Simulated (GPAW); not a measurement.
# Screening of a field by 1T-NiS2 monolayer

Aim: the dipole that a field along the normal induces in 1T-NiS2 monolayer.

Method: GPAW, PAW setups; layer in a repeated cell with vacuum, relaxation of atoms and in-plane cell, in the first sound run; inputs show where later runs differ, in GPAW 26.7.0.

Most raw output is cut from this account.

**1. Set-up**

The cell holds 3 atoms: 2 S and 1 Ni. Cell: a = 3.350 Å, b = 3.350 Å, c = 20.037 Å, α = 90.0°, β = 90.0°, γ = 120.0°. Vacuum lies along c.

**2. Relaxation**

Forces are removed first; all later runs use this geometry.

Input file run.py:

```python
import json
import numpy as np
from ase import Atoms
from ase.filters import FrechetCellFilter
from ase.optimize import BFGS
from gpaw import GPAW, PW

slab = Atoms(
    ['S', 'Ni', 'S'],
    positions=[
        [1.67500, 0.96706, 9.00000],
        [0.00000, 0.00000, 10.01871],
        [-0.00000, 1.93412, 11.03741]],
    cell=[[3.35, 0.0, 0.0], [-1.675, 2.90119, 0.0], [0.0, 0.0, 20.0374]],
    pbc=[True, True, True])

slab.calc = GPAW(mode=PW(600), xc='PBE', kpts={'size': (9, 9, 1), 'gamma': True},
                 occupations={'name': 'fermi-dirac', 'width': 0.05}, nbands='160%',
                 convergence={'density': 1e-05}, maxiter=200,
                 symmetry={'tolerance': 1e-3}, txt='slab.txt')
result = {}
# The in-plane cell is free; stress needs a cell that repeats along all three vectors
path = []
opt = BFGS(FrechetCellFilter(slab, mask=[1, 1, 0, 0, 0, 1]), maxstep=0.2)
opt.attach(lambda: path.append((slab.get_potential_energy(), slab.positions.tolist(), slab.get_forces().tolist())))
result['relaxed'] = bool(opt.run(fmax=0.02, steps=45))
result['path'] = path
result['cell'] = slab.cell.tolist()
print('in-plane lattice', slab.cell.cellpar().round(4)[[0, 1, 5]])
energy = slab.get_potential_energy()
fermi = slab.calc.get_fermi_level()
v = slab.calc.get_electrostatic_potential().mean((0, 1)) - fermi
n = slab.calc.get_pseudo_density().mean((0, 1))
L = slab.cell[2, 2]
z = np.arange(len(v)) * L / len(v)
low, high = slab.positions[:, 2].min(), slab.positions[:, 2].max()
below, above = np.interp([low - 6.8, high + 6.8], z, v)
slopes = [np.interp(x, z, np.gradient(v, z)) for x in (low - 6.8, high + 6.8)]
eps = np.array([[slab.calc.get_eigenvalues(k, s) for k in range(len(slab.calc.get_ibz_k_points()))]
                for s in range(slab.calc.get_number_of_spins())]) - fermi
top, bottom = eps[eps < 0].max(), eps[eps > 0].min()
dipole = slab.get_dipole_moment()[2]
print(f'energy {energy:.4f} eV, Fermi level {fermi:.4f} eV, dipole {dipole:.5f} e A')
print(f'potential 6.8 A off the faces, from the Fermi level: lower {below:.4f} eV, upper {above:.4f} eV')
print(f'slope of the potential there: lower {slopes[0]:.5f}, upper {slopes[1]:.5f} eV/A')
print(f'nearest levels on the mesh: {top:.4f} and {bottom:.4f} eV')
print('magnetic moment', round(slab.get_magnetic_moment(), 3))
result.update(energy=energy, fermi=fermi, dipole=dipole, below=below, above=above, slopes=slopes, edges=[top, bottom],
              z=z.tolist(), v=v.tolist(), n=n.tolist(), positions=slab.positions.tolist(),
              forces=slab.get_forces(apply_constraint=False).tolist(), moments=slab.get_magnetic_moments().tolist())
json.dump(result, open('result.json', 'w'))
```

Launch:

```
OMP_NUM_THREADS=1 OPENBLAS_NUM_THREADS=1 python run.py
```

It took 3.8 min on 1 thread of Arm Neoverse V2, shared host; peak memory 0.36 GiB.

This run has no spin polarisation, although Ni can carry a moment.

This step gave:

```
dipole along the normal                    : 6.57e-5 e·Å
levels nearest the Fermi level on the mesh : -0.2752, 0.3401 eV from the Fermi level
```

Table of electrostatic potential energy of an electron (without an applied field's), less the Fermi level, planar mean by z:

z (Å), electrostatic potential energy of an electron (without an applied field's), less the Fermi level, planar mean (eV) and a bar from the least value:
```
      0.0        5.6 ##############################
      0.5        5.6 ##############################
      1.0        5.6 ##############################
      1.5        5.6 ##############################
      2.0        5.6 ##############################
      2.5        5.6 ##############################
      3.0        5.6 ##############################
      3.5        5.6 ##############################
      4.0        5.6 ##############################
      4.5        5.6 ##############################
      5.0        5.6 ##############################
      5.5        5.6 ##############################
      6.0        5.5 ##############################
      6.5        5.5 ##############################
      7.0        5.4 ##############################
      7.5        4.8 #############################
      8.0        2.2 #########################
      8.5       -8.3 ##########
      9.0      -15.2 
      9.5       -7.1 ############
     10.0      -10.3 #######
     10.5       -7.1 ############
     11.0      -14.4 #
     11.5       -9.5 ########
     12.0        1.8 #########################
     12.5        4.7 #############################
     13.0        5.4 ##############################
     13.5        5.5 ##############################
     14.0        5.5 ##############################
     14.5        5.6 ##############################
     15.0        5.6 ##############################
     15.5        5.6 ##############################
     16.0        5.6 ##############################
     16.5        5.6 ##############################
     17.0        5.6 ##############################
     17.5        5.6 ##############################
     18.0        5.6 ##############################
     18.5        5.6 ##############################
     19.0        5.6 ##############################
     19.5        5.6 ##############################
```

Table of pseudo valence density, planar mean by z:

| z (Å) | pseudo valence density, planar mean (e/Å³) |
| --- | --- |
| 5.5 | 9.4e-5 |
| 6.0 | 4.0e-4 |
| 6.5 | 0.00175 |
| 7.0 | 0.00805 |
| 7.5 | 0.0384 |
| 8.0 | 0.165 |
| 8.5 | 0.374 |
| 9.0 | 0.437 |
| 9.5 | 0.721 |
| 10.0 | 2.19 |
| 10.5 | 0.796 |
| 11.0 | 0.452 |
| 11.5 | 0.378 |
| 12.0 | 0.182 |
| 12.5 | 0.0435 |
| 13.0 | 0.00914 |
| 13.5 | 0.00198 |
| 14.0 | 4.5e-4 |
| 14.5 | 1.1e-4 |

The relaxation lowered the energy of the cell by 0.329 eV (energies extrapolated to zero smearing; the optimiser's log prints free energies). The largest force left on a free atom is 0.0063 eV/Å.

**3. The slab's potential**

The work function is the vacuum plateau of the electrostatic potential less the Fermi level; a dipole layer lets the two faces have plateaus of their own.

This step: GPAW, PAW setups; slab in vacuum (GPAW 26.7.0).

The cell differs from the one that the last finished run ended in (c 20.037 → 20.353 Å).

Edit run.py of step 2 so:

```diff
@@ -3,4 +3,2 @@
 from ase import Atoms
-from ase.filters import FrechetCellFilter
-from ase.optimize import BFGS
 from gpaw import GPAW, PW
@@ -10,21 +8,14 @@
     positions=[
-        [1.67500, 0.96706, 9.00000],
-        [0.00000, 0.00000, 10.01871],
-        [-0.00000, 1.93412, 11.03741]],
-    cell=[[3.35, 0.0, 0.0], [-1.675, 2.90119, 0.0], [0.0, 0.0, 20.0374]],
-    pbc=[True, True, True])
+        [1.67657, 0.96797, 9.00000],
+        [0.00000, 0.00000, 10.17643],
+        [-0.00000, 1.93593, 11.35285]],
+    cell=[[3.35314, 0.0, 0.0], [-1.67657, 2.90391, 0.0], [0.0, 0.0, 20.3528]],
+    pbc=[True, True, False])
 
-slab.calc = GPAW(mode=PW(600), xc='PBE', kpts={'size': (9, 9, 1), 'gamma': True},
+slab.calc = GPAW(mode=PW(400), xc='PBE', kpts={'size': (9, 9, 1), 'gamma': True},
                  occupations={'name': 'fermi-dirac', 'width': 0.05}, nbands='160%',
                  convergence={'density': 1e-05}, maxiter=200,
+                 poissonsolver={'dipolelayer': 'xy'},
                  symmetry={'tolerance': 1e-3}, txt='slab.txt')
 result = {}
-# The in-plane cell is free; stress needs a cell that repeats along all three vectors
-path = []
-opt = BFGS(FrechetCellFilter(slab, mask=[1, 1, 0, 0, 0, 1]), maxstep=0.2)
-opt.attach(lambda: path.append((slab.get_potential_energy(), slab.positions.tolist(), slab.get_forces().tolist())))
-result['relaxed'] = bool(opt.run(fmax=0.02, steps=45))
-result['path'] = path
-result['cell'] = slab.cell.tolist()
-print('in-plane lattice', slab.cell.cellpar().round(4)[[0, 1, 5]])
 energy = slab.get_potential_energy()
```

The job ended after 18 s (1 thread; peak memory 0.18 GiB).

Numbers from this step:

| Item | Value |
| --- | --- |
| dipole along the normal | 3.98e-4 e·Å |
| levels nearest the Fermi level on the mesh | -0.2769, 0.3419 eV from the Fermi level |
| upper work function | 5.553 eV |
| lower work function | 5.561 eV |
| upper ionisation energy | 5.830 eV |

The electrostatic potential energy of an electron (without an applied field's), less the Fermi level, planar mean by z:

| z (Å) | electrostatic potential energy of an electron (without an applied field's), less the Fermi level, planar mean (eV) |
| --- | --- |
| 0 | 5.56 |
| 1 | 5.56 |
| 2 | 5.56 |
| 3 | 5.56 |
| 4 | 5.56 |
| 5 | 5.56 |
| 6 | 5.56 |
| 7 | 5.46 |
| 8 | 3.46 |
| 9 | -16.9 |
| 10 | -9.50 |
| 11 | -10.5 |
| 12 | -0.512 |
| 13 | 5.26 |
| 14 | 5.54 |
| 15 | 5.55 |
| 16 | 5.55 |
| 17 | 5.55 |
| 18 | 5.55 |
| 19 | 5.55 |
| 20 | 5.55 |

Pseudo valence density, planar mean against z:

z (Å), pseudo valence density, planar mean (e/Å³) and a bar:
```
      5.5       0.00 
      6.0       0.00 
      6.5       0.00 
      7.0       0.00 
      7.5       0.02 
      8.0       0.11 ##
      8.5       0.32 #####
      9.0       0.39 ######
      9.5       0.56 #########
     10.0       1.80 ##############################
     10.5       1.29 ######################
     11.0       0.51 #########
     11.5       0.37 ######
     12.0       0.26 ####
     12.5       0.07 #
     13.0       0.02 
     13.5       0.00 
     14.0       0.00 
     14.5       0.00
```

The layer is gapped, so the Fermi level lies somewhere inside the gap, set by smearing and numerics, and these work functions are no property of the material; the band edges below the vacuum level are. The potential is flat to 1.9e-5 eV/Å where it is read, so the vacuum is wide enough.

**4. Field on**

A uniform field along the normal polarises the slab; the atoms stay fixed, so this is the electronic response alone.

Edit run.py of step 3 so:

```diff
@@ -4,2 +4,3 @@
 from gpaw import GPAW, PW
+from gpaw.external import ConstantElectricField
 
@@ -18,2 +19,3 @@
                  poissonsolver={'dipolelayer': 'xy'},
+                 external=ConstantElectricField(-0.2, [0, 0, 1]),
                  symmetry={'tolerance': 1e-3}, txt='slab.txt')
```

Elapsed: 71 s, on 1 thread; peak memory 0.25 GiB.

This step gave:

```yaml
dipole_along_the_normal: -0.04814 e·Å
levels_nearest_the_fermi_level_on_the_mesh: -0.2769, 0.3417 eV from the Fermi level
potential_below_the_slab_the_applied_field_s_own_ramp_left_out: 5.113 eV from the Fermi level
potential_above_the_slab_the_applied_field_s_own_ramp_left_out: 6.007 eV from the Fermi level
```

The electrostatic potential energy of an electron (without an applied field's), less the Fermi level, planar mean by z:

| z (Å) | electrostatic potential energy of an electron (without an applied field's), less the Fermi level, planar mean (eV) |
| --- | --- |
| 0.0 | 5.56 |
| 0.5 | 5.11 |
| 1.0 | 5.11 |
| 1.5 | 5.11 |
| 2.0 | 5.11 |
| 2.5 | 5.11 |
| 3.0 | 5.11 |
| 3.5 | 5.11 |
| 4.0 | 5.11 |
| 4.5 | 5.11 |
| 5.0 | 5.11 |
| 5.5 | 5.11 |
| 6.0 | 5.11 |
| 6.5 | 5.09 |
| 7.0 | 5.02 |
| 7.5 | 4.69 |
| 8.0 | 3.07 |
| 8.5 | -3.97 |
| 9.0 | -17.2 |
| 9.5 | -8.14 |
| 10.0 | -9.54 |
| 10.5 | -8.11 |
| 11.0 | -10.4 |
| 11.5 | -14.2 |
| 12.0 | -0.167 |
| 12.5 | 4.63 |
| 13.0 | 5.70 |
| 13.5 | 5.93 |
| 14.0 | 5.99 |
| 14.5 | 6.00 |
| 15.0 | 6.01 |
| 15.5 | 6.01 |
| 16.0 | 6.01 |
| 16.5 | 6.01 |
| 17.0 | 6.01 |
| 17.5 | 6.01 |
| 18.0 | 6.01 |
| 18.5 | 6.01 |
| 19.0 | 6.01 |
| 19.5 | 6.01 |
| 20.0 | 5.95 |

The dipole is now -0.0481 e Å, against 4.0e-4 in the run without a field.

**5. Field on**

Edit run.py of step 4 so:

```diff
@@ -19,3 +19,3 @@
                  poissonsolver={'dipolelayer': 'xy'},
-                 external=ConstantElectricField(-0.2, [0, 0, 1]),
+                 external=ConstantElectricField(-0.1, [0, 0, 1]),
                  symmetry={'tolerance': 1e-3}, txt='slab.txt')
```

The job ended after 68 s (1 thread; peak memory 0.25 GiB).

This step gave:

- dipole along the normal: -0.02406 e·Å
- potential below the slab, the applied field's own ramp left out: 5.334 eV from the Fermi level
- potential above the slab, the applied field's own ramp left out: 5.782 eV from the Fermi level

Table of electrostatic potential energy of an electron (without an applied field's), less the Fermi level, planar mean by z:

| z (Å) | electrostatic potential energy of an electron (without an applied field's), less the Fermi level, planar mean (eV) |
| --- | --- |
| 0.0 | 5.56 |
| 0.5 | 5.33 |
| 1.0 | 5.33 |
| 1.5 | 5.33 |
| 2.0 | 5.33 |
| 2.5 | 5.33 |
| 3.0 | 5.33 |
| 3.5 | 5.33 |
| 4.0 | 5.33 |
| 4.5 | 5.33 |
| 5.0 | 5.33 |
| 5.5 | 5.33 |
| 6.0 | 5.33 |
| 6.5 | 5.31 |
| 7.0 | 5.24 |
| 7.5 | 4.90 |
| 8.0 | 3.26 |
| 8.5 | -3.81 |
| 9.0 | -17.1 |
| 9.5 | -8.08 |
| 10.0 | -9.52 |
| 10.5 | -8.14 |
| 11.0 | -10.5 |
| 11.5 | -14.4 |
| 12.0 | -0.338 |
| 12.5 | 4.43 |
| 13.0 | 5.48 |
| 13.5 | 5.71 |
| 14.0 | 5.76 |
| 14.5 | 5.78 |
| 15.0 | 5.78 |
| 15.5 | 5.78 |
| 16.0 | 5.78 |
| 16.5 | 5.78 |
| 17.0 | 5.78 |
| 17.5 | 5.78 |
| 18.0 | 5.78 |
| 18.5 | 5.78 |
| 19.0 | 5.78 |
| 19.5 | 5.78 |
| 20.0 | 5.76 |

The dipole is now -0.0241 e Å, against 4.0e-4 in the run without a field.

**6. Field on**

Edit run.py of step 5 so:

```diff
@@ -19,3 +19,3 @@
                  poissonsolver={'dipolelayer': 'xy'},
-                 external=ConstantElectricField(-0.1, [0, 0, 1]),
+                 external=ConstantElectricField(-0.05, [0, 0, 1]),
                  symmetry={'tolerance': 1e-3}, txt='slab.txt')
```

It took 68 s on 1 thread; peak memory 0.25 GiB.

**7. Field on**

Edit run.py of step 6 so:

```diff
@@ -19,3 +19,3 @@
                  poissonsolver={'dipolelayer': 'xy'},
-                 external=ConstantElectricField(-0.05, [0, 0, 1]),
+                 external=ConstantElectricField(0.05, [0, 0, 1]),
                  symmetry={'tolerance': 1e-3}, txt='slab.txt')
```

It took 68 s on 1 thread; peak memory 0.25 GiB.

The electrostatic potential energy of an electron (without an applied field's), less the Fermi level, planar mean by z:

| z (Å) | electrostatic potential energy of an electron (without an applied field's), less the Fermi level, planar mean (eV) |
| --- | --- |
| 0.0 | 5.56 |
| 0.5 | 5.67 |
| 1.0 | 5.67 |
| 1.5 | 5.67 |
| 2.0 | 5.67 |
| 2.5 | 5.67 |
| 3.0 | 5.67 |
| 3.5 | 5.67 |
| 4.0 | 5.67 |
| 4.5 | 5.67 |
| 5.0 | 5.67 |
| 5.5 | 5.67 |
| 6.0 | 5.66 |
| 6.5 | 5.64 |
| 7.0 | 5.57 |
| 7.5 | 5.21 |
| 8.0 | 3.55 |
| 8.5 | -3.57 |
| 9.0 | -16.9 |
| 9.5 | -7.97 |
| 10.0 | -9.50 |
| 10.5 | -8.19 |
| 11.0 | -10.6 |
| 11.5 | -14.5 |
| 12.0 | -0.593 |
| 12.5 | 4.13 |
| 13.0 | 5.16 |
| 13.5 | 5.38 |
| 14.0 | 5.43 |
| 14.5 | 5.44 |
| 15.0 | 5.44 |
| 15.5 | 5.45 |
| 16.0 | 5.45 |
| 16.5 | 5.45 |
| 17.0 | 5.45 |
| 17.5 | 5.45 |
| 18.0 | 5.45 |
| 18.5 | 5.45 |
| 19.0 | 5.45 |
| 19.5 | 5.45 |
| 20.0 | 5.46 |

**8. Field on**

Edit run.py of step 7 so:

```diff
@@ -19,3 +19,3 @@
                  poissonsolver={'dipolelayer': 'xy'},
-                 external=ConstantElectricField(0.05, [0, 0, 1]),
+                 external=ConstantElectricField(0.1, [0, 0, 1]),
                  symmetry={'tolerance': 1e-3}, txt='slab.txt')
```

Elapsed: 68 s, on 1 thread; peak memory 0.25 GiB.

Table of electrostatic potential energy of an electron (without an applied field's), less the Fermi level, planar mean by z:

| z (Å) | electrostatic potential energy of an electron (without an applied field's), less the Fermi level, planar mean (eV) |
| --- | --- |
| 0.0 | 5.56 |
| 0.5 | 5.78 |
| 1.0 | 5.78 |
| 1.5 | 5.78 |
| 2.0 | 5.78 |
| 2.5 | 5.78 |
| 3.0 | 5.78 |
| 3.5 | 5.78 |
| 4.0 | 5.78 |
| 4.5 | 5.78 |
| 5.0 | 5.78 |
| 5.5 | 5.78 |
| 6.0 | 5.78 |
| 6.5 | 5.76 |
| 7.0 | 5.68 |
| 7.5 | 5.32 |
| 8.0 | 3.65 |
| 8.5 | -3.49 |
| 9.0 | -16.8 |
| 9.5 | -7.94 |
| 10.0 | -9.49 |
| 10.5 | -8.20 |
| 11.0 | -10.6 |
| 11.5 | -14.6 |
| 12.0 | -0.678 |
| 12.5 | 4.03 |
| 13.0 | 5.05 |
| 13.5 | 5.27 |
| 14.0 | 5.32 |
| 14.5 | 5.33 |
| 15.0 | 5.33 |
| 15.5 | 5.33 |
| 16.0 | 5.33 |
| 16.5 | 5.33 |
| 17.0 | 5.33 |
| 17.5 | 5.33 |
| 18.0 | 5.33 |
| 18.5 | 5.33 |
| 19.0 | 5.33 |
| 19.5 | 5.33 |
| 20.0 | 5.36 |

The dipole is now 0.0241 e Å, against 4.0e-4 in the run without a field.

**9. In a field**

Edit run.py of step 8 so:

```diff
@@ -19,3 +19,3 @@
                  poissonsolver={'dipolelayer': 'xy'},
-                 external=ConstantElectricField(0.1, [0, 0, 1]),
+                 external=ConstantElectricField(0.2, [0, 0, 1]),
                  symmetry={'tolerance': 1e-3}, txt='slab.txt')
```

Elapsed: 71 s, on 1 thread; peak memory 0.25 GiB.

(Part 1 of 2 ends here.)

[Logs are printed without paths, hosts, clocks, repeated set-up lines and the standing remarks that a program may print on its own settings, such as how far it seeks lower states.]

[Hosts, paths, dates, database ids (printed as entryN), source tags and the programs' standing remarks are cut or masked in the printed files.]
